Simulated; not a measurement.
**S on Ta(110): change of the work function**

Aim: the work function of Ta(110) at several coverages of S (hollow site), and the dipole that each adsorbate carries.

Program: an electronic-structure code. Level of theory: plane-wave DFT, PBE, built-in PAW (set soft_1); PAW set soft_1. Results are calculated unless marked as measured.

## 1. The structure

The cell holds 4 atoms: 4 Ta. Its edges and angles: a = 2.867 Å, b = 2.867 Å, c = 25.022 Å, α = 90.0°, β = 90.0°, γ = 70.5°. Vacuum lies along c.

Structure file:

```cif
data_structure
_symmetry_space_group_name_H-M 'P 1'
_symmetry_Int_Tables_number 1
_cell_length_a 2.8665
_cell_length_b 2.8665
_cell_length_c 25.0216
_cell_angle_alpha 90.000
_cell_angle_beta 90.000
_cell_angle_gamma 70.529
_cell_volume 193.85
loop_
_atom_site_label
_atom_site_type_symbol
_atom_site_fract_x
_atom_site_fract_y
_atom_site_fract_z
_atom_site_occupancy
Ta1 Ta 0.00000 0.00000 0.35969 1
Ta2 Ta 0.50000 0.50000 0.45323 1
Ta3 Ta 0.00000 0.00000 0.54677 1
Ta4 Ta 0.50000 0.50000 0.64031 1
```

## 2. The clean slab

The bare slab comes first, as the zero from which every change is counted. The two lowest layers are held at bulk places and the upper ones relax. The dipole correction removes the false field that a one-sided slab makes across the periodic vacuum, so each face gets a flat vacuum level of its own.

Contents of input.yaml:

```yaml
crystal:
  lattice:
    - [2.3405234457, -1.655, 0.0]
    - [2.3405234457, 1.655, 0.0]
    - [0.0, 0.0, 25.0215703372]
  atoms:
    - { symbol: Ta, position: [0.0, 0.0, 0.3596896549] }
    - { symbol: Ta, position: [0.5, 0.5, 0.453229885] }
    - { symbol: Ta, position: [0.0, 0.0, 0.546770115] }
    - { symbol: Ta, position: [0.5, 0.5, 0.6403103451] }
kpoints:
  mp_grid: { grid: [12, 12, 1] }
hamiltonian:
  xc: pbe
  pseudopotentials: { kind: paw, paw: { folder: soft_1 } }
scf:
  occupations: { method: fermi_dirac, width: 0.1 }
  convergence: { dr2_threshold: 1.0e-08 }
efield:
  axis: 3
  dipole_correction: true
  ramp_position: 0.97
  ramp_width: 0.06
relax:
  f_tol: 0.02
  max_steps: 60
  constraints: [{ sites: [0, 1] }]
output:
  write_potential: true
  write_density: true
  volumetric_format: npy
```

Run with:

```
$ dft run input.yaml --threads 4 --pin off --max-ram 16384MiB --backend cpu --events-out ev --progress --plain --runs-dir out
```

Numbers of over 12 decimals in the logs are rounded to 6 here.

What it wrote:

```text
Engine: dft, aarch64-unknown-linux-gnu
Pseudopotentials: kind: paw
Pseudopotential: Ta, paw, valence charge 13, recommended cutoff 420 eV (normal), soft_1/Ta.paw
Functional definition: PBE
  parameter kappa = 0.804
  parameter beta = 0.066725
  exchange = pbe_x(kappa = kappa, mu = beta*pi^2/3)
  correlation = pbe_c(beta = beta)
Crystal: 4 atoms, lattice volume = 193.845 Å³
Basis set: ecut = 420 eV, 3793 PW (Γ), exchange–correlation on 40×40×360 points (8 copies of the dense FFT grid, shifted against one another)
Bands: 32, of which v1, the nominal top of the filled ones, is band 26 counted from 1 (25 counted from 0)
Symmetry: 4 space group operations
k-points: 43 of 144
Non-local potential: Ta, projectors of the file, l = 0: 3, l = 1: 2, l = 2: 2, l = 3: 1
PAW form: soft (Blöchl's): semilocal exchange-correlation on the pseudo side does not see the compensation charge
PAW one-centre angular grid: Ta, 590 points (default); XC on 64 Gauss nodes
Initial density: superposition of atomic densities (neutral atoms: chi_scale 0, normalization atom)
Initial wavefunctions: pseudopotential atomic-orbital guess
Functional: x = pbe(κ = 0.804, μ = 0.219515), c = pbe(β = 0.066725)
SCF iter   1: F=—  HF=-39733.470330 eV  |F-HF|=—  |Δ(HF+E_count)|=         —  Δρ=4.04e-2  dr2=4.25e1  ethr=3.10e-3  p=-0.000 e·Å  D=-2.47e-14 V/Å  ΔV_dip=0.00 eV  dr2_dipole=2.55e-8  V_vac-E_F(+/−)=7.31/7.31 eV  ⟨swp⟩=8.7  Hψ=7035  notcnv=0
efield: sawtooth ramp at fractional position 0.9700 (set: `efield.ramp_position`, or a place that a band, a saddle search or an elastic batch's reference lends), width 0.0600; the density the first Hamiltonian is built on has a dipole p = -0.000 e·Å; the dipole correction subtracts the counter field D = -2.47e-14 V/Å, which shifts the + side's vacuum level by +0.00 eV against the − side's; the planar-averaged density in the ramp window peaks in size at 1.7e-6 e/Å³
preconditioner: auto → LDOS  [metal: Δε(μ)=0.015 eV  Ē_g=4.411 eV  σ=0.100 eV  W_gap=0.04  n_scr=16 (ndim 8)  ℏωp=11.9 eV  f_vac=0.540  D(μ)=4.27/eV (n_scr^D=14)  β→1.0]
SCF iter   2: F=—  HF=-39731.260800 eV  |F-HF|=—  |Δ(HF+E_count)|=    2.21e0  Δρ=2.48e-2  dr2=1.60e1  ethr=3.10e-3  p=0.000 e·Å  D=5.47e-5 V/Å  ΔV_dip=-0.00 eV  dr2_dipole=9.12e-9  V_vac-E_F(+/−)=4.15/4.15 eV  ⟨swp⟩=4.2  Hψ=3462  notcnv=0
SCF iter   3: F=—  HF=-39730.712904 eV  |F-HF|=—  |Δ(HF+E_count)|=   5.48e-1  Δρ=5.30e-3  dr2=5.33e-1  ethr=3.10e-3  p=0.000 e·Å  D=9.94e-6 V/Å  ΔV_dip=-0.00 eV  dr2_dipole=1.18e-8  V_vac-E_F(+/−)=5.26/5.26 eV  ⟨swp⟩=3.6  Hψ=3093  notcnv=0
SCF iter   4: F=—  HF=-39730.697614 eV  |F-HF|=—  |Δ(HF+E_count)|=   1.53e-2  Δρ=1.52e-3  dr2=1.87e-2  ethr=1.02e-3  p=0.000 e·Å  D=8.49e-6 V/Å  ΔV_dip=-0.00 eV  dr2_dipole=2.67e-8  V_vac-E_F(+/−)=4.91/4.91 eV  ⟨swp⟩=2.0  Hψ=1761  notcnv=0
SCF iter   5: F=—  HF=-39730.696114 eV  |F-HF|=—  |Δ(HF+E_count)|=   1.50e-3  Δρ=7.07e-4  dr2=8.61e-3  ethr=3.59e-5  p=0.000 e·Å  D=3.11e-6 V/Å  ΔV_dip=-0.00 eV  dr2_dipole=1.91e-10  V_vac-E_F(+/−)=4.84/4.84 eV  ⟨swp⟩=2.0  Hψ=1816  notcnv=0
SCF iter   6: F=—  HF=-39730.695980 eV  |F-HF|=—  |Δ(HF+E_count)|=   1.34e-4  Δρ=1.77e-4  dr2=2.11e-4  ethr=1.66e-5  p=0.000 e·Å  D=1.86e-6 V/Å  ΔV_dip=-0.00 eV  dr2_dipole=4.67e-11  V_vac-E_F(+/−)=4.83/4.83 eV  ⟨swp⟩=1.2  Hψ=1399  notcnv=0
SCF iter   7: F=—  HF=-39730.695970 eV  |F-HF|=—  |Δ(HF+E_count)|=   9.73e-6  Δρ=5.51e-5  dr2=9.36e-6  ethr=4.07e-7  p=0.000 e·Å  D=6.56e-7 V/Å  ΔV_dip=-0.00 eV  dr2_dipole=2.61e-11  V_vac-E_F(+/−)=4.82/4.82 eV  ⟨swp⟩=2.1  Hψ=2297  notcnv=0
SCF iter   8: F=—  HF=-39730.695852 eV  |F-HF|=—  |Δ(HF+E_count)|=   1.18e-4  Δρ=1.79e-5  dr2=2.30e-6  ethr=1.80e-8  p=0.000 e·Å  D=2.35e-7 V/Å  ΔV_dip=-0.00 eV  dr2_dipole=3.54e-12  V_vac-E_F(+/−)=4.81/4.81 eV  ⟨swp⟩=2.8  Hψ=2527  notcnv=0
SCF iter   9: F=—  HF=-39730.695853 eV  |F-HF|=—  |Δ(HF+E_count)|=   5.12e-7  Δρ=4.46e-6  dr2=1.15e-7  ethr=4.42e-9  p=0.000 e·Å  D=7.51e-8 V/Å  ΔV_dip=-0.00 eV  dr2_dipole=3.88e-14  V_vac-E_F(+/−)=4.81/4.81 eV  ⟨swp⟩=2.0  Hψ=1617  notcnv=0
SCF iter  10: F=-39730.695853 eV  HF=-39730.695853 eV  |F-HF|=7.18e-9  |Δ(HF+E_count)|=   6.04e-8  Δρ=1.01e-6  dr2=3.47e-9  ethr=1.92e-11  p=0.000 e·Å  D=2.41e-8 V/Å  ΔV_dip=-0.00 eV  dr2_dipole=3.23e-16  V_vac-E_F(+/−)=4.81/4.81 eV  ⟨swp⟩=11.0  Hψ=10636  notcnv=0
SCF 1 converged in 10 iterations: F = -39730.695853 eV  dr2 = 3.47e-9
  greatest PAW one-centre occupation: 0.999 electrons in one spin orbital (limit 2), on the Ta atom at site 2 (counted from 0), in its partial waves of l = 0
relax step   1: F+E_penalty+E_count = -39730.69585294 eV  Δ(F+E_penalty+E_count) = +0.000e0 eV  max|allowed force component| = 4.146e-1 eV/Å  Δτ_max = 0.0000 Å  (10 SCF iters, accepted)
Initial density: handed on by an earlier stage of this run
Initial wavefunctions: those handed on with the density
iter 1 solved again at ethr=2.34e-3 eV; its pass at ethr=3.10e-3 eV (dr2=1.22e0 eV) is discarded
SCF iter   1: F=—  HF=-39730.772528 eV  |F-HF|=—  |Δ(HF+E_count)|=         —  Δρ=1.01e-2  dr2=1.13e0  ethr=2.34e-3  p=-0.000 e·Å  D=-3.23e-7 V/Å  ΔV_dip=0.00 eV  dr2_dipole=4.05e-3  V_vac-E_F(+/−)=4.85/4.85 eV  ⟨swp⟩=1.2  Hψ=5142  notcnv=0
efield: sawtooth ramp at fractional position 0.9700 (set: `efield.ramp_position`, or a place that a band, a saddle search or an elastic batch's reference lends), width 0.0600; the density the first Hamiltonian is built on has a dipole p = -0.000 e·Å; the dipole correction subtracts the counter field D = -3.23e-7 V/Å, which shifts the + side's vacuum level by +0.00 eV against the − side's; the planar-averaged density in the ramp window peaks in size at 3.8e-6 e/Å³
preconditioner: auto → LDOS  [metal: Δε(μ)=0.001 eV  Ē_g=3.959 eV  σ=0.100 eV  W_gap=0.00  n_scr=16 (ndim 8)  ℏωp=11.9 eV  f_vac=0.554  D(μ)=5.52/eV (n_scr^D=18)  β→1.0]
SCF iter   2: F=—  HF=-39730.697448 eV  |F-HF|=—  |Δ(HF+E_count)|=   7.51e-2  Δρ=5.43e-3  dr2=2.67e-1  ethr=2.18e-3  p=0.012 e·Å  D=1.11e-2 V/Å  ΔV_dip=-0.28 eV  dr2_dipole=1.22e-2  V_vac-E_F(+/−)=4.53/4.81 eV  ⟨swp⟩=2.6  Hψ=2099  notcnv=0
SCF iter   3: F=—  HF=-39730.678284 eV  |F-HF|=—  |Δ(HF+E_count)|=   1.92e-2  Δρ=1.88e-3  dr2=3.06e-2  ethr=5.14e-4  p=0.006 e·Å  D=5.74e-3 V/Å  ΔV_dip=-0.14 eV  dr2_dipole=1.47e-3  V_vac-E_F(+/−)=4.68/4.83 eV  ⟨swp⟩=2.6  Hψ=2556  notcnv=0
SCF iter   4: F=—  HF=-39730.673999 eV  |F-HF|=—  |Δ(HF+E_count)|=   4.28e-3  Δρ=4.55e-4  dr2=8.07e-4  ethr=5.89e-5  p=0.007 e·Å  D=6.16e-3 V/Å  ΔV_dip=-0.15 eV  dr2_dipole=3.01e-5  V_vac-E_F(+/−)=4.67/4.82 eV  ⟨swp⟩=3.0  Hψ=2415  notcnv=0
SCF iter   5: F=—  HF=-39730.674170 eV  |F-HF|=—  |Δ(HF+E_count)|=   1.71e-4  Δρ=1.61e-4  dr2=1.21e-4  ethr=1.55e-6  p=0.006 e·Å  D=5.93e-3 V/Å  ΔV_dip=-0.15 eV  dr2_dipole=1.06e-5  V_vac-E_F(+/−)=4.67/4.82 eV  ⟨swp⟩=2.4  Hψ=2084  notcnv=0
SCF iter   6: F=—  HF=-39730.674206 eV  |F-HF|=—  |Δ(HF+E_count)|=   3.54e-5  Δρ=4.91e-5  dr2=2.17e-5  ethr=2.32e-7  p=0.006 e·Å  D=5.57e-3 V/Å  ΔV_dip=-0.14 eV  dr2_dipole=5.07e-6  V_vac-E_F(+/−)=4.68/4.82 eV  ⟨swp⟩=2.3  Hψ=1986  notcnv=0
SCF iter   7: F=—  HF=-39730.674216 eV  |F-HF|=—  |Δ(HF+E_count)|=   9.80e-6  Δρ=1.59e-5  dr2=1.43e-6  ethr=4.17e-8  p=0.006 e·Å  D=5.45e-3 V/Å  ΔV_dip=-0.14 eV  dr2_dipole=1.35e-10  V_vac-E_F(+/−)=4.69/4.82 eV  ⟨swp⟩=2.1  Hψ=1792  notcnv=0
SCF iter   8: F=—  HF=-39730.674082 eV  |F-HF|=—  |Δ(HF+E_count)|=   1.33e-4  Δρ=4.56e-6  dr2=5.43e-8  ethr=2.75e-9  p=0.006 e·Å  D=5.36e-3 V/Å  ΔV_dip=-0.13 eV  dr2_dipole=6.68e-10  V_vac-E_F(+/−)=4.69/4.82 eV  ⟨swp⟩=2.3  Hψ=2050  notcnv=0
SCF iter   9: F=—  HF=-39730.674082 eV  |F-HF|=—  |Δ(HF+E_count)|=   5.99e-8  Δρ=1.50e-6  dr2=1.23e-8  ethr=1.92e-11  p=0.006 e·Å  D=5.34e-3 V/Å  ΔV_dip=-0.13 eV  dr2_dipole=3.17e-9  V_vac-E_F(+/−)=4.69/4.82 eV  ⟨swp⟩=11.0  Hψ=10837  notcnv=0
SCF iter  10: F=-39730.674082 eV  HF=-39730.674082 eV  |F-HF|=1.80e-9  |Δ(HF+E_count)|=   1.61e-8  Δρ=4.31e-7  dr2=4.32e-10  ethr=1.92e-11  p=0.006 e·Å  D=5.34e-3 V/Å  ΔV_dip=-0.13 eV  dr2_dipole=5.77e-11  V_vac-E_F(+/−)=4.69/4.82 eV  ⟨swp⟩=9.8  Hψ=9415  notcnv=0
SCF 2 converged in 10 iterations: F = -39730.674082 eV  dr2 = 4.32e-10
relax step   2: F+E_penalty+E_count = -39730.67408250 eV  Δ(F+E_penalty+E_count) = +2.177e-2 eV  max|allowed force component| = 7.813e-1 eV/Å  Δτ_max = 0.1926 Å  (10 SCF iters, rejected (line search))
iter 1 solved again at ethr=8.28e-4 eV; its pass at ethr=3.10e-3 eV (dr2=4.31e-1 eV) is discarded
SCF iter   1: F=—  HF=-39730.748368 eV  |F-HF|=—  |Δ(HF+E_count)|=         —  Δρ=5.73e-3  dr2=4.22e-1  ethr=8.28e-4  p=0.006 e·Å  D=5.34e-3 V/Å  ΔV_dip=-0.13 eV  dr2_dipole=3.78e-3  V_vac-E_F(+/−)=4.67/4.80 eV  ⟨swp⟩=1.4  Hψ=4852  notcnv=0
efield: sawtooth ramp at fractional position 0.9700 (set: `efield.ramp_position`, or a place that a band, a saddle search or an elastic batch's reference lends), width 0.0600; the density the first Hamiltonian is built on has a dipole p = 0.006 e·Å; the dipole correction subtracts the counter field D = 5.34e-3 V/Å, which shifts the + side's vacuum level by -0.13 eV against the − side's; the planar-averaged density in the ramp window peaks in size at 2.1e-6 e/Å³
preconditioner: auto → LDOS  [metal: Δε(μ)=0.011 eV  Ē_g=3.847 eV  σ=0.100 eV  W_gap=0.03  n_scr=16 (ndim 8)  ℏωp=11.9 eV  f_vac=0.547  D(μ)=5.97/eV (n_scr^D=30)  β→1.0]
SCF iter   2: F=—  HF=-39730.721417 eV  |F-HF|=—  |Δ(HF+E_count)|=   2.70e-2  Δρ=2.91e-3  dr2=4.86e-2  ethr=8.11e-4  p=-0.002 e·Å  D=-1.55e-3 V/Å  ΔV_dip=0.04 eV  dr2_dipole=1.21e-3  V_vac-E_F(+/−)=4.86/4.82 eV  ⟨swp⟩=2.2  Hψ=2044  notcnv=0
SCF iter   3: F=—  HF=-39730.717041 eV  |F-HF|=—  |Δ(HF+E_count)|=   4.38e-3  Δρ=1.15e-3  dr2=1.39e-2  ethr=9.36e-5  p=0.002 e·Å  D=2.13e-3 V/Å  ΔV_dip=-0.05 eV  dr2_dipole=1.43e-3  V_vac-E_F(+/−)=4.76/4.82 eV  ⟨swp⟩=2.8  Hψ=2660  notcnv=0
SCF iter   4: F=—  HF=-39730.715477 eV  |F-HF|=—  |Δ(HF+E_count)|=   1.56e-3  Δρ=3.33e-4  dr2=1.38e-3  ethr=2.67e-5  p=0.002 e·Å  D=1.81e-3 V/Å  ΔV_dip=-0.05 eV  dr2_dipole=2.54e-4  V_vac-E_F(+/−)=4.77/4.82 eV  ⟨swp⟩=2.1  Hψ=1808  notcnv=0
SCF iter   5: F=—  HF=-39730.715420 eV  |F-HF|=—  |Δ(HF+E_count)|=   5.71e-5  Δρ=1.04e-4  dr2=8.02e-5  ethr=2.65e-6  p=0.002 e·Å  D=1.72e-3 V/Å  ΔV_dip=-0.04 eV  dr2_dipole=6.72e-6  V_vac-E_F(+/−)=4.77/4.81 eV  ⟨swp⟩=1.9  Hψ=1542  notcnv=0
SCF iter   6: F=—  HF=-39730.715425 eV  |F-HF|=—  |Δ(HF+E_count)|=   5.42e-6  Δρ=2.73e-5  dr2=2.20e-6  ethr=1.54e-7  p=0.002 e·Å  D=1.84e-3 V/Å  ΔV_dip=-0.05 eV  dr2_dipole=4.83e-8  V_vac-E_F(+/−)=4.77/4.81 eV  ⟨swp⟩=2.7  Hψ=2437  notcnv=0
SCF iter   7: F=—  HF=-39730.715296 eV  |F-HF|=—  |Δ(HF+E_count)|=   1.29e-4  Δρ=1.03e-5  dr2=3.62e-7  ethr=4.24e-9  p=0.002 e·Å  D=1.92e-3 V/Å  ΔV_dip=-0.05 eV  dr2_dipole=3.91e-8  V_vac-E_F(+/−)=4.77/4.81 eV  ⟨swp⟩=2.3  Hψ=2145  notcnv=0
SCF iter   8: F=—  HF=-39730.715296 eV  |F-HF|=—  |Δ(HF+E_count)|=   2.68e-7  Δρ=2.59e-6  dr2=4.59e-8  ethr=6.96e-10  p=0.002 e·Å  D=1.99e-3 V/Å  ΔV_dip=-0.05 eV  dr2_dipole=6.19e-9  V_vac-E_F(+/−)=4.76/4.81 eV  ⟨swp⟩=2.2  Hψ=2001  notcnv=0
SCF iter   9: F=-39730.715296 eV  HF=-39730.715296 eV  |F-HF|=7.06e-9  |Δ(HF+E_count)|=   1.74e-8  Δρ=9.59e-7  dr2=3.07e-9  ethr=1.92e-11  p=0.002 e·Å  D=2.01e-3 V/Å  ΔV_dip=-0.05 eV  dr2_dipole=2.10e-10  V_vac-E_F(+/−)=4.76/4.81 eV  ⟨swp⟩=10.5  Hψ=10415  notcnv=0
SCF 3 converged in 9 iterations: F = -39730.715296 eV  dr2 = 3.07e-9
relax step   3: F+E_penalty+E_count = -39730.71529607 eV  Δ(F+E_penalty+E_count) = -1.944e-2 eV  max|allowed force component| = 1.790e-2 eV/Å  Δτ_max = 0.0885 Å  (9 SCF iters, accepted)
NSCF: frozen V_eff on 43 k-points
the band table was solved once a step of the walk had ended and its energy, with any forces and stress, was formed, with the checks that follow a solve (7060 applications of the Hamiltonian). They found nothing against the state; the energy, forces and stress were not computed again (output.eigenvalues in the input reference)
SCF converged after 9 iterations
Free energy (F): -39730.715296 eV
Harris-Foulkes:  -39730.715296 eV  (|F-HF|=7.06e-9)
Internal energy: -39730.526412 eV  (E = F + TS)
E sigma→0 (E₀):  -39730.620854 eV
Entropy (-TS):   -0.188885 eV (-47.221 meV/atom)
Fermi energy:    4.054814 eV
Dipole field:    D = 0.002025 V/Å  (p = 0.002170 e·Å, saw-weighted, corrected)
Work function:   Φ+ = 4.7643 eV   Φ− = 4.8149 eV
Levels:          The Fermi level and band energies are counted from a zero that moves with the ramp; work functions are not
--- Per-component energies (eV) ---
  E_band       = -1178.291845
  E_kinetic    = 1568.526627
  E_local      = -55626.631560  (includes V_loc(G=0)·N_el)
  E_nonlocal   = -44.056760
  E_hartree    = 27132.529786
  E_xc         = -1281.267391
  E_vxc        = -929.553859  (∫ρ·V_xc dr)
  E_paw        = -33218.086578  (= ΣΔE_a)
  E_vpaw       = -411.640965  (= ΣTr[D̂ρ^β])
  E_aug_tail   = 0.000372  (compensation charges beyond the density's cutoff)
  E_efield     = 0.000002  (sawtooth field / dipole correction)
  E_vefield    = 0.002264  (∫n·V_field dr)
  E_ewald      = 21738.459090
  E_smearing   = -0.188885  (= −TS)
  E_closure    = -0.000000  (closes the sum)
  Σ components = -39730.715296   (vs F -39730.715296, Δ=0.00e0)
--- Forces (eV/Å), atoms counted from 1 ---
  atom   1  Ta     0.00000000     0.00000000     0.43130047
  atom   2  Ta     0.00000000     0.00000000    -0.43293159
  atom   3  Ta     0.00000000     0.00000000    -0.01625941
  atom   4  Ta     0.00000000     0.00000000     0.01790071
  max |Σ_I F_I| component: 1.02e-5 eV/Å
--- Band table (eV; the first three rows and the last of 43) ---
  k-point 0: bands = [... 22 lower, 3.5326, 3.7517, 3.8570, 4.4224, 4.4709, 4.6115, 5.0700, 5.2961, ... 2 higher]
  k-point 1: bands = [... 22 lower, 3.4492, 3.7332, 3.8559, 4.2092, 4.4033, 4.6834, 5.0005, 5.1567, ... 2 higher]
  k-point 2: bands = [... 22 lower, 3.2782, 3.5714, 3.7652, 3.8503, 4.0793, 4.3608, 5.1752, 5.4147, ... 2 higher]
  k-point 42: bands = [... 22 lower, 2.8527, 3.3065, 4.1827, 5.6253, 5.9299, 6.4243, 6.4753, 6.5199, ... 2 higher]
--- Relaxed structure (3 steps of the walk, 2 accepted, 0 SCFs on fresh bases) ---
  F+E_penalty+E_count = -39730.71529607 eV   max|allowed force component| = 1.790e-2 eV/Å
  atoms:
    - { symbol: Ta, position: [0.0, 0.0, 0.3596896549] }
    - { symbol: Ta, position: [0.5, 0.5, 0.453230] }
    - { symbol: Ta, position: [0.0, 0.0, 0.546878] }
    - { symbol: Ta, position: [0.5, 0.5, 0.636773] }
```

It took 20 s on 4 threads of Arm Neoverse V1, shared host; peak memory 0.57 GiB; 77 s of CPU time.

Relaxation path:

| step | energy less that of the first step (eV) | largest force component (eV/Å) |
| --- | --- | --- |
| 1 | 0.0000 | 0.4146 |
| 2 | 0.0218 | 0.7813 |
| 3 | -0.0194 | 0.0179 |

Relaxation step 2 was tried and not accepted.

The run keeps the 4 symmetry operations that it works with, so distortions that break them were not tested.

The atoms that moved most (Å):

| atom | dx | dy | dz | length |
| --- | --- | --- | --- | --- |
| Ta4 | 0.000 | 0.000 | -0.089 | 0.089 |

The relaxed structure:

```xyz
4
Lattice="2.3405 -1.6550 0.0000 2.3405 1.6550 0.0000 0.0000 0.0000 25.0216" Properties=species:S:1:pos:R:3
Ta    0.0000    0.0000    9.0000
Ta    2.3405    0.0000   11.3405
Ta    0.0000    0.0000   13.6838
Ta    2.3405    0.0000   15.9331
```

This step gave:

```
energy at zero smearing        : -39730.6209 eV
work function, upper face      : 4.764 eV
work function, lower face      : 4.815 eV
dipole along the normal        : 0.002170 e·Å
step between the vacuum levels : -0.05068 eV
```

Running mean over 2.341 Å of the planar mean; the ramp of the sawtooth is left out. Table of electron's electrostatic potential energy less the Fermi level by z:

| z (Å) | electron's electrostatic potential energy less the Fermi level (eV) |
| --- | --- |
| 3.5 | 4.81 |
| 4.0 | 4.81 |
| 4.5 | 4.81 |
| 5.0 | 4.80 |
| 5.5 | 4.75 |
| 6.0 | 4.62 |
| 6.5 | 4.21 |
| 7.0 | 2.97 |
| 7.5 | -0.188 |
| 8.0 | -4.90 |
| 8.5 | -8.53 |
| 9.0 | -9.71 |
| 9.5 | -9.75 |
| 10.0 | -9.65 |
| 10.5 | -9.61 |
| 11.0 | -9.59 |
| 11.5 | -9.58 |
| 12.0 | -9.57 |
| 12.5 | -9.56 |
| 13.0 | -9.57 |
| 13.5 | -9.62 |
| 14.0 | -9.87 |
| 14.5 | -10.3 |
| 15.0 | -10.4 |
| 15.5 | -10.1 |
| 16.0 | -9.74 |
| 16.5 | -8.20 |
| 17.0 | -4.30 |
| 17.5 | 0.337 |
| 18.0 | 3.18 |
| 18.5 | 4.25 |
| 19.0 | 4.60 |
| 19.5 | 4.71 |
| 20.0 | 4.75 |
| 20.5 | 4.76 |
| 21.0 | 4.76 |
| 21.5 | 4.76 |

The relaxation took 3 steps and lowered the energy by 0.019 eV; the largest force on the free atoms ends at 0.018 eV/Å.

The work function of the upper face is 4.76 eV.

[end of part 1 of 4]

[Logs are printed without paths, hosts, clocks, repeated set-up lines and the standing remarks that a program may print on its own settings, such as how far it seeks lower states.]

[Hosts, paths, dates, database ids (printed as entryN), source tags and the programs' standing remarks are cut or masked in the printed files.]

[Maps of the electrostatic potential energy from the program leave out the sawtooth potential of an applied field or a dipole correction, so their vacuum need not be flat; planar profiles and work functions include it.]
